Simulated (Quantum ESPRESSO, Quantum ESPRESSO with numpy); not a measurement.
# Calculated records

```xyz
3
Lattice="3.851 0.000 0.000 -1.926 3.335 0.000 0.000 0.000 6.237" Properties=species:S:1:pos:R:3 pbc="T T T" subject="Carriers in GeCl2 (invented, CdI2 type)" method="DFT PBEsol, scalar-relativistic, plane waves, GBRV ultrasoft pseudopotentials" program="Quantum ESPRESSO 7.5 and Quantum ESPRESSO with numpy post-processing" settings_of_one_run="cutoff 45 Ry, 9×9×4 k-mesh, fixed occupations, SCF threshold 1.00e-11 Ry" cost="8 runs, 3.4 min in all on 4 MPI ranks of Arm Neoverse V2, shared host (the runs of this entry)" notes="The structure was built from a prototype and need not be the compound’s stable phase. At 300 K and 1e18 cm⁻³ the holes give a Lorenz number of 2.53e-8 V²/K², against 1.86e-8 for one parabolic band: non-parabolic or further bands raise it, and so does an edge that the interpolation resolves poorly, so the value is rough. Semilocal functionals usually give gaps that are too small, and light masses that are too light along with them. Spin–orbit coupling is left out, which can shift and split bands of the heavier elements. The structure was built on a prototype and is not known to exist; its stability against other structures was not tested. If the crystal is layered, the relaxed spacing and all that follows from it lack the dispersion forces that bind the layers." gap="2.342 eV, indirect" valence_band_maximum="H" conduction_band_minimum="A" electron_masses_m="0.345, 0.345, 2.62" hole_masses_m="1.22, 1.22, 1.63" hole_valleys="2" seebeck_coefficient_at_300_k_n_type_1e19_cm_minus3_x_y_z="-265, -265, -237 µV/K" seebeck_coefficient_at_300_k_p_type_1e19_cm_minus3_x_y_z="440, 440, 410 µV/K"
Ge    0.000    0.000    0.000
Cl    0.000    2.224    1.467
Cl    1.926    1.112    4.769
```

[Launcher and loader lines and one remark on files are left out of these logs.]

[Logs are printed without paths, hosts, clocks, repeated set-up lines and the standing remarks that a program may print on its own settings, such as how far it seeks lower states.]

[Hosts, paths, dates, database ids (printed as entryN), source tags and the programs' standing remarks are cut or masked in the printed files.]
